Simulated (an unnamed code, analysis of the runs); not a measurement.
# A homologous series of junctions, from SiH2(OSiH2)1 chain with thiolate ends, between Au (111) faces with adatoms, part 4 of 4

Aim: the decay constant of the conductance with molecular length.

unnamed code; DFT PBE, plane waves, PAW; relaxation of a junction, electrodes held but for their tips (the session's first sound run).

So far, transmission at the energy nearest the Fermi level, one spin: step 3 (transmission between the leads, 56 atoms, molecule siloxane …) 0.00205; step 6 (60 atoms, molecule siloxane 2, thiolate ends, units 2) 4.0e-5.

## (9) The open system, 64 atoms, molecule siloxane 3, thiolate ends, units 3

This step: DFT PBE, plane waves, PAW; transmission of a junction between electrodes (unnamed code).

The transmission is computed for this geometry in the same way.

Contents of input.yaml:

```yaml
crystal:
  lattice:
    - [8.8246926292, 0.0, 0.0]
    - [4.4123463146, 7.6424079975, 0.0]
    - [0.0, 0.0, 28.6669294257]
  atoms:
    - { symbol: Au, position: [0.833333333, 0.833333333, 0.0] }
    - { symbol: Au, position: [0.833333333, 0.166666667, 0.0] }
    - { symbol: Au, position: [0.833333333, 0.5, 0.0] }
    - { symbol: Au, position: [0.166666667, 0.833333333, 0.0] }
    - { symbol: Au, position: [0.166666667, 0.166666667, 0.0] }
    - { symbol: Au, position: [0.166666667, 0.5, 0.0] }
    - { symbol: Au, position: [0.5, 0.833333333, 0.0] }
    - { symbol: Au, position: [0.5, 0.166666667, 0.0] }
    - { symbol: Au, position: [0.5, 0.5, 0.0] }
    - { symbol: Au, position: [0.944444444, 0.944444444, 0.083782155] }
    - { symbol: Au, position: [0.944444444, 0.277777778, 0.083782155] }
    - { symbol: Au, position: [0.944444444, 0.611111111, 0.083782155] }
    - { symbol: Au, position: [0.277777778, 0.944444444, 0.083782155] }
    - { symbol: Au, position: [0.277777778, 0.277777778, 0.083782155] }
    - { symbol: Au, position: [0.277777778, 0.611111111, 0.083782155] }
    - { symbol: Au, position: [0.611111111, 0.944444444, 0.083782155] }
    - { symbol: Au, position: [0.611111111, 0.277777778, 0.083782155] }
    - { symbol: Au, position: [0.611111111, 0.611111111, 0.083782155] }
    - { symbol: Au, position: [0.055555556, 0.055555556, 0.16756431] }
    - { symbol: Au, position: [0.055555556, 0.388888889, 0.16756431] }
    - { symbol: Au, position: [0.055555556, 0.722222222, 0.16756431] }
    - { symbol: Au, position: [0.388888889, 0.055555556, 0.16756431] }
    - { symbol: Au, position: [0.388888889, 0.388888889, 0.16756431] }
    - { symbol: Au, position: [0.388888889, 0.722222222, 0.16756431] }
    - { symbol: Au, position: [0.722222222, 0.055555556, 0.16756431] }
    - { symbol: Au, position: [0.722222222, 0.388888889, 0.16756431] }
    - { symbol: Au, position: [0.722222222, 0.722222222, 0.16756431] }
    - { symbol: Au, position: [0.4976003211, 0.5041705769, 0.2441085232] }
    - { symbol: S, position: [0.4576581201, 0.4825247726, 0.3222906867] }
    - { symbol: Si, position: [0.6845508791, 0.4785553816, 0.35075447] }
    - { symbol: O, position: [0.6826182989, 0.4494755803, 0.4076037205] }
    - { symbol: Si, position: [0.8082901725, 0.4168518132, 0.4532409184] }
    - { symbol: O, position: [0.7098780284, 0.4040586619, 0.5005302024] }
    - { symbol: Si, position: [0.7513347629, 0.3725553188, 0.5567196816] }
    - { symbol: O, position: [0.5727279599, 0.4086103723, 0.5841987216] }
    - { symbol: Si, position: [0.503094834, 0.3910073909, 0.6362081062] }
    - { symbol: S, position: [0.5200336028, 0.5773652599, 0.681216815] }
    - { symbol: H, position: [0.6790825446, 0.6478441396, 0.3416912253] }
    - { symbol: H, position: [0.8475729806, 0.3313543267, 0.3303029279] }
    - { symbol: H, position: [0.8396752967, 0.5672999649, 0.458013335] }
    - { symbol: H, position: [0.975677405, 0.248702192, 0.4468676438] }
    - { symbol: H, position: [0.8054529077, 0.4977657752, 0.5740251314] }
    - { symbol: H, position: [0.8906257886, 0.1874180409, 0.5647813268] }
    - { symbol: H, position: [0.6136655745, 0.2095091035, 0.6546304489] }
    - { symbol: H, position: [0.3182462601, 0.4330317122, 0.6306551094] }
    - { symbol: Au, position: [0.4967097148, 0.5009532761, 0.7560725909] }
    - { symbol: Au, position: [0.277777778, 0.277777778, 0.83243569] }
    - { symbol: Au, position: [0.277777778, 0.611111111, 0.83243569] }
    - { symbol: Au, position: [0.277777778, 0.944444444, 0.83243569] }
    - { symbol: Au, position: [0.611111111, 0.277777778, 0.83243569] }
    - { symbol: Au, position: [0.611111111, 0.611111111, 0.83243569] }
    - { symbol: Au, position: [0.611111111, 0.944444444, 0.83243569] }
    - { symbol: Au, position: [0.944444444, 0.277777778, 0.83243569] }
    - { symbol: Au, position: [0.944444444, 0.611111111, 0.83243569] }
    - { symbol: Au, position: [0.944444444, 0.944444444, 0.83243569] }
    - { symbol: Au, position: [0.388888889, 0.388888889, 0.916217845] }
    - { symbol: Au, position: [0.388888889, 0.722222222, 0.916217845] }
    - { symbol: Au, position: [0.388888889, 0.055555556, 0.916217845] }
    - { symbol: Au, position: [0.722222222, 0.388888889, 0.916217845] }
    - { symbol: Au, position: [0.722222222, 0.722222222, 0.916217845] }
    - { symbol: Au, position: [0.722222222, 0.055555556, 0.916217845] }
    - { symbol: Au, position: [0.055555556, 0.388888889, 0.916217845] }
    - { symbol: Au, position: [0.055555556, 0.722222222, 0.916217845] }
    - { symbol: Au, position: [0.055555556, 0.055555556, 0.916217845] }
kpoints:
  mp_grid: { grid: [4, 4, 1] }
scf:
  occupations: { method: fermi_dirac, width: 0.1 }
hamiltonian:
  xc: pbe
output:
  transmission: { leads: [[55, 8]], e_range: [-1.0, 1.0], de: 0.05, kmesh: [4, 4] }
  dos: { projected: true, e_range: [-5, 4] }
  write_potential: true
  write_density: true
  volumetric_format: npy
```

The run is started by

```console
$ dft run input.yaml --threads 16 --pin off --max-ram 61440MiB --backend cuda --events-out ev --progress --plain --runs-dir out
```

Numbers of over 12 decimals in the logs are rounded to 6 here.

Output:

```text
[...]
GPU FFT provider: cuFFT
GPU libraries: cuBLAS 13.8.1, cuFFT 12.4.0, cuSOLVER 12.3.2
[...]
Crystal: 64 atoms, lattice volume = 1933.352 Å³
Basis set: ecut = 420 eV, 37829 PW (Γ)
Bands: 569, of which v1, the nominal top of the filled ones, is band 474 counted from 1 (473 counted from 0)
Symmetry: 1 space group operations
[...]
k-points: 10 of 16 (time reversal used)
[...]
k-point 9: bands = [... 470 lower, 5.9017, 5.9529, 6.0875, 6.1563, 6.2060, 6.2174, 6.2321, 6.3184, ... 91 higher]
--- Transmission ---
  basis      : 595 plane waves across, 42 finite elements along
  points     : 10, standing for a mesh of 4 x 4
  on the GPU : 10 of these points
[...]
channels       : 7.437500e0 a spin
[...]
junction   : crystal 0 to crystal 0, 0.50 to 26.77 Å
    transmission   : 1.682440e-6 a spin
[...]
[key lines of the parts left out:]
SCF converged after 11 iterations
Free energy (F): -624194.256427 eV
Fermi energy:    5.968217 eV
```

Elapsed: 67 s, on 1 × NVIDIA GB200 with 16 threads of Arm Neoverse V2, shared host; peak memory 17 GiB.

Table of transmission, one spin by energy, zero at the Fermi level:

energy (eV), transmission, one spin and a bar:
```
   -1.000    0.00004 ##############
   -0.950    0.00003 ###########
   -0.900    0.00002 #########
   -0.850    0.00002 #######
   -0.800    0.00002 ######
   -0.750    0.00001 #####
   -0.700    0.00001 #####
   -0.600    0.00001 #####
   -0.550    0.00002 #######
   -0.500    0.00003 ###########
   -0.450    0.00005 #####################
   -0.400    0.00008 ##############################
   -0.350    0.00004 ################
   -0.300    0.00002 #######
   -0.250    0.00001 ####
   -0.200    0.00001 ##
   -0.150    0.00001 ####
   -0.100    0.00002 #########
   -0.050    0.00000 #
    0.000    0.00000 #
    0.050    0.00000 
    0.100    0.00000 
    0.150    0.00000 
    0.200    0.00000 
    0.250    0.00000 
    0.300    0.00000 
    0.350    0.00000 #
    0.400    0.00001 ###
    0.450    0.00000 ##
    0.500    0.00000 
    0.550    0.00000 
    0.600    0.00000 
    0.700    0.00000 
    0.750    0.00000 
    0.800    0.00000 
    0.850    0.00000 
    0.900    0.00000 
    0.950    0.00000 
    1.000    0.00000
```

The transmission at the computed energy nearest the Fermi level is 1.7e-6. This chain holds gauche bonds, so it is not the stretched conformer. The lead's Hamiltonian steps by 37.9 meV, which the program calls too much for a lead.

## (10) Side by side

Times are for 1 × NVIDIA GB200 with 16 threads of Arm Neoverse V2, shared host. The series side by side:

```csv
no.,molecule,units,"transmission at the energy nearest the Fermi level, one spin",step of the lead's Hamiltonian (meV),conductance at 300 K (G₀),time,memory (GiB)
1,"siloxane 1, thiolate ends",1,0.002047,37.9,0.002851,61 s,16
2,"siloxane 2, thiolate ends",2,4.05e-5,37.6,4.59e-5,64 s,17
3,"siloxane 3, thiolate ends",3,1.68e-6,37.9,2.77e-6,67 s,17
```

The runs together. Transmission against energy, zero at the Fermi level:

```csv
energy (eV),"siloxane 1, thiolate ends, 1","siloxane 2, thiolate ends, 2","siloxane 3, thiolate ends, 3"
-1.000,0.0186,6.4e-4,3.6e-5
-0.900,0.0116,3.6e-4,2.3e-5
-0.800,0.00776,2.5e-4,1.6e-5
-0.700,0.00569,2.1e-4,1.3e-5
-0.600,0.00537,2.5e-4,1.4e-5
-0.500,0.0131,4.3e-4,2.8e-5
-0.450,0.0361,6.1e-4,5.4e-5
-0.400,0.0797,6.8e-4,7.7e-5
-0.350,0.0554,5.0e-4,4.2e-5
-0.250,0.0116,1.9e-4,9.2e-6
-0.150,0.0104,1.2e-4,1.1e-5
-0.100,0.0176,1.1e-4,2.3e-5
-0.050,0.00233,5.4e-5,2.0e-6
0.000,0.00205,4.0e-5,1.7e-6
0.050,0.00169,3.4e-5,1.3e-6
0.150,0.0015,2.6e-5,9.9e-7
0.250,0.00127,2.1e-5,7.0e-7
0.350,0.00268,3.1e-5,2.0e-6
0.400,0.0140,7.7e-5,8.5e-6
0.450,0.00731,4.6e-5,4.7e-6
0.500,8.3e-4,1.4e-5,3.1e-7
0.600,7.0e-4,1.1e-5,1.9e-7
0.700,6.9e-4,1.1e-5,1.7e-7
0.800,7.1e-4,1.1e-5,1.5e-7
0.900,7.4e-4,1.2e-5,1.4e-7
1.000,7.8e-4,1.2e-5,1.3e-7
```

## (11) Landauer integrals, 64 atoms

This step: Landauer integrals over the computed T(E), interpolated linearly between its energies (analysis of the runs above).

The thermopower is 135 μV/K. The Lorenz ratio is 1.41, where the Wiedemann-Franz law gives 1. These values rest on a semilocal level alignment and on the mesh across the current. Moving the level by up to 0.1 eV either way gives 29 to 135 μV/K.

## (12) Summary of results

```yaml
conductance_sih2_osih2_1_chain_with_thiolate_ends: 0.00285 G₀
thermopower_sih2_osih2_1_chain_with_thiolate_ends: 100 μV/K
conductance_sih2_osih2_2_chain_with_thiolate_ends: 4.6e-5 G₀
thermopower_sih2_osih2_2_chain_with_thiolate_ends: 48.8 μV/K
conductance_sih2_osih2_3_chain_with_thiolate_ends: 2.8e-6 G₀
thermopower_sih2_osih2_3_chain_with_thiolate_ends: 135 μV/K
```

**Reading.** Semilocal functionals put a molecule's frontier levels too near the Fermi level, so conductances off resonance usually come out too high. The energy step of 0.05 eV was too wide for the program's own thermal average, so the values at 300 K come from a linear interpolation of T(E) and are rough where T(E) is steep. The mesh of 4 × 4 points across the current is coarse: where the lead's channel count steps, T(E) can show bumps that belong to the mesh. Transport is coherent and elastic here: the atoms are frozen, so scattering by vibrations plays no part. The SiH2(OSiH2)2 chain with thiolate ends is not all-trans: 1 backbone bond is gauche, so it is another conformer than a stretched chain, and no decay constant is fitted. The SiH2(OSiH2)3 chain with thiolate ends is not all-trans: 1 backbone bond is gauche, so it is another conformer than a stretched chain, and no decay constant is fitted. Spin-orbit coupling is left out, which matters for the bands of heavy atoms. In 3 runs the program finds the step of the lead's Hamiltonian too large, so longer leads may change the transmission. A cell with an odd number of electrons ran without spin; a level of the scatterer near the Fermi level could split if spin were allowed.

[Logs are printed without paths, hosts, clocks, repeated set-up lines and the standing remarks that a program may print on its own settings, such as how far it seeks lower states.]

[Hosts, paths, dates, database ids (printed as entryN), source tags and the programs' standing remarks are cut or masked in the printed files.]
